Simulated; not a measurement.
# Simulated STM of Rh(111)-(2x2)-Cl, top site, part 3 of 3

What would an STM show on Rh(111)-(2x2)-Cl, top site at several biases?

Plane-wave DFT, r2SCAN, built-in PAW (the session's first sound run).

So far, work function, upper face (eV): step 2 (relaxing the slab) 6.24; step 3 (band densities for the images) 6.26.

### Step 5. A changed input

Level of this step: plane-wave DFT, r2SCAN, built-in PAW; Tersoff-Hamann images.

An input spoilt on purpose, to show how the run answers: it repeats the earlier run that gave the images with scf.occupations from method: fermi_dirac, width: 0.05 to method: methfessel_paxton, width: 1.0, and scf.max_iter set to 50; its output block differs too.

Input file input.yaml:

```yaml
crystal:
  lattice:
    - [5.374011537, 0.0, 0.0]
    - [2.6870057685, 4.6540305113, 0.0]
    - [0.0, 0.0, 26.0701145914]
  atoms:
    - { symbol: Rh, position: [0.0, 0.0, 0.3260438296] }
    - { symbol: Rh, position: [0.0, 0.5, 0.3260438296] }
    - { symbol: Rh, position: [0.5, 0.0, 0.3260438296] }
    - { symbol: Rh, position: [0.5, 0.5, 0.3260438296] }
    - { symbol: Rh, position: [0.1666666667, 0.1666666667, 0.4101988499] }
    - { symbol: Rh, position: [0.1666666667, 0.6666666667, 0.4101988499] }
    - { symbol: Rh, position: [0.6666666667, 0.1666666667, 0.4101988499] }
    - { symbol: Rh, position: [0.6666666667, 0.6666666667, 0.4101988499] }
    - { symbol: Rh, position: [0.3333333333, 0.3333333333, 0.4925336286] }
    - { symbol: Rh, position: [0.332744563, 0.8336277185, 0.4932206446] }
    - { symbol: Rh, position: [0.8336277185, 0.332744563, 0.4932206446] }
    - { symbol: Rh, position: [0.8336277185, 0.8336277185, 0.4932206446] }
    - { symbol: Rh, position: [0.0, 0.0, 0.5767428887] }
    - { symbol: Rh, position: [-0.0004556553, 0.5002278276, 0.5755652587] }
    - { symbol: Rh, position: [0.5002278276, -0.0004556553, 0.5755652587] }
    - { symbol: Rh, position: [0.5002278276, 0.5002278276, 0.5755652587] }
    - { symbol: Cl, position: [0.0, 0.0, 0.6634179032] }
kpoints:
  mp_grid: { grid: [12, 12, 1] }
hamiltonian:
  xc: r2scan
scf:
  occupations: { method: methfessel_paxton, width: 1.0 }
  convergence: { dr2_threshold: 1.0e-09 }
  n_extra_bands: 33
  max_iter: 50
efield:
  axis: 3
  dipole_correction: true
  ramp_position: 0.97
  ramp_width: 0.06
output:
  band_densities: [{ e_range: [-0.4, 0] }, { e_range: [0, 0.4] }]
  write_potential: true
  write_density: true
  volumetric_format: npy
```

The run is started by

```bash
$ dft run input.yaml --threads 8 --pin off --max-ram 12288MiB --backend cpu --events-out ev --progress --plain --runs-dir out
```

Numbers of over 12 decimals in the logs are rounded to 6 here.

The program printed:

```text
[...]
Crystal: 17 atoms, lattice volume = 652.035 Å³
Basis set: ecut = 500 eV, 16535 PW (Γ), exchange–correlation on 160×160×768 points (64 copies of the dense FFT grid, shifted against one another)
Bands: 173, of which v1, the nominal top of the filled ones, is band 140 counted from 1 (139 counted from 0)
Symmetry: 6 space group operations
[...]
k-points: 19 of 144 (time reversal used)
[...]
SCF iter   1: F=—  HF=-103722.615729 eV  |F-HF|=—  |Δ(HF+E_count)|=         —  Δρ=8.04e-3  dr2=1.47e0  dr2_τ=1.69e-1  ethr=1.77e-3  p=-0.120 e·Å  D=-3.34e-2 V/Å  ΔV_dip=0.87 eV  dr2_dipole=2.06e-1  V_vac-E_F(+/−)=6.19/5.32 eV  ⟨swp⟩=7.4  Hψ=13696  notcnv=0
[...]
SCF iter  17: F=-103722.761358 eV  HF=-103722.761358 eV  |F-HF|=6.26e-10  |Δ(HF+E_count)|=  1.16e-10  S|Δr|=    0.00e0  Δρ=9.65e-8  dr2=2.21e-10  dr2_τ=5.04e-12  ethr=1.00e-12  p=-0.151 e·Å  D=-4.19e-2 V/Å  ΔV_dip=1.09 eV  dr2_dipole=1.16e-11  V_vac-E_F(+/−)=6.24/5.15 eV  ⟨swp⟩=2.4  Hψ=7347  notcnv=0
SCF 1 converged in 17 iterations: F = -103722.761358 eV  dr2 = 2.21e-10
[...]
SCF converged after 17 iterations
Stability not checked: this state was not tested for a lower state beside it, because cold or Methfessel-Paxton smearing, or corrected tetrahedra, fill the levels in a way that the test cannot read (fill_not_monotonic; see scf.lower_state_search)
[...]
Free energy (F): -103722.761358 eV
[...]
Internal energy: -103721.545629 eV  (E = F + TS)
E sigma→0 (E₀):  -103722.457426 eV
Entropy (-TS):   -1.215729 eV (-71.513 meV/atom)
Fermi energy:    4.020600 eV
Dipole field:    D = -0.041885 V/Å  (p = -0.150927 e·Å, saw-weighted, corrected)
Work function:   Φ+ = 6.2382 eV   Φ− = 5.1463 eV
[...]
--- Band table (eV; the first three rows and the last of 19) ---
  k-point 0: bands = [... 136 lower, 4.4744, 4.5452, 4.5452, 4.6428, 4.6442, 4.6442, 4.8532, 4.8532, ... 29 higher]
  k-point 1: bands = [... 136 lower, 4.3996, 4.4444, 4.5265, 4.5479, 4.5583, 4.5752, 4.7767, 4.7789, ... 29 higher]
  k-point 2: bands = [... 136 lower, 4.2804, 4.2998, 4.3856, 4.4010, 4.4719, 4.5003, 4.5595, 4.6697, ... 29 higher]
  k-point 18: bands = [... 136 lower, 3.7663, 3.7896, 3.8906, 3.9920, 4.0181, 4.1419, 4.2462, 4.3169, ... 29 higher]
--- Band densities, each state counted as filled ---
  window                                       electrons  max residual (eV)  cut levels
  e_range: [-0.4, 0]                            9.736111             2.3e-6           0
  e_range: [0, 0.4]                            10.000000             3.1e-6           0
```

Elapsed: 2 min, on 8 threads of Arm Neoverse V2, shared host; peak memory 7.2 GiB.

```tsv
quantity	this run	earlier run	difference
work function, upper face (eV)	6.238	6.257	-0.019
work function, lower face (eV)	5.146	5.145	8.8e-4
dipole along the normal (e·Å)	-0.1509	-0.1537	0.0027
decay constant at -0.4 V (Å⁻¹)	1.467	1.469	-0.0028
corrugation at -0.4 V, setpoint from 3 Å (Å)	1.024	1.001	0.023
decay constant at +0.4 V (Å⁻¹)	1.416	1.416	-6.7e-4
corrugation at +0.4 V, setpoint from 3 Å (Å)	0.9601	1.069	-0.11
```

What moves beyond 0.01 in its unit (for the dipole 0.5 % and 5e-5 e·Å, for corrugations under 0.1 Å a tenth of their size): corrugation at +0.4 V, setpoint from 3 Å (-0.109 Å), dipole along the normal (+0.00275 e·Å), corrugation at -0.4 V, setpoint from 3 Å (+0.0229 Å) and work function, upper face (-0.019 eV).

The fault (a smearing of electronvolts) shows in the results, which are not taken further.

### Step 6. Results

* work function: 6.26 eV
* filled states, sample bias -0.05 V, setpoint the mean density at 3 Å: corrugation 1.5 Å, highest over Cl
* filled states, sample bias -0.05 V, setpoint the mean density at 4.5 Å: corrugation 0.83 Å, highest over Cl
* filled states, sample bias -0.4 V, setpoint the mean density at 3 Å: corrugation 1.0 Å, highest over Cl
* filled states, sample bias -0.4 V, setpoint the mean density at 4.5 Å: corrugation 0.53 Å, highest over Cl
* filled states, sample bias -1.2 V, setpoint the mean density at 3 Å: corrugation 0.73 Å, highest over Cl
* filled states, sample bias -1.2 V, setpoint the mean density at 4.5 Å: corrugation 0.37 Å, highest over Cl
* empty states, sample bias +0.05 V, setpoint the mean density at 3 Å: corrugation 1.0 Å, highest over Cl
* empty states, sample bias +0.05 V, setpoint the mean density at 4.5 Å: corrugation 0.52 Å, highest over Cl
* empty states, sample bias +0.4 V, setpoint the mean density at 3 Å: corrugation 1.1 Å, highest over Cl
* empty states, sample bias +0.4 V, setpoint the mean density at 4.5 Å: corrugation 0.58 Å, highest over Cl
* empty states, sample bias +1.2 V, setpoint the mean density at 3 Å: corrugation 1.6 Å, highest over Cl
* empty states, sample bias +1.2 V, setpoint the mean density at 4.5 Å: corrugation 0.80 Å, highest over Cl

What this shows: The bright spots lie over Cl in the filled states and over Cl in the empty states, with corrugations from 0.37 to 1.6 Å. Between 3 and 5 Å the density falls as exp(−2κz) with κ from 1.34 to 1.52 Å⁻¹, so the current drops by a factor of 15 to 21 per ångström. Windows of 0.1 eV or less hold few states of the mesh, so their images are sensitive to sampling. The Tersoff-Hamann model takes an s-wave tip and leaves out forces between tip and sample. The in-plane cell was held at the value typed in, not relaxed. Spin-orbit coupling is left out, which matters for the bands of elements this heavy.

[Logs are printed without paths, hosts, clocks, repeated set-up lines and the standing remarks that a program may print on its own settings, such as how far it seeks lower states.]

[Hosts, paths, dates, database ids (printed as entryN), source tags and the programs' standing remarks are cut or masked in the printed files.]
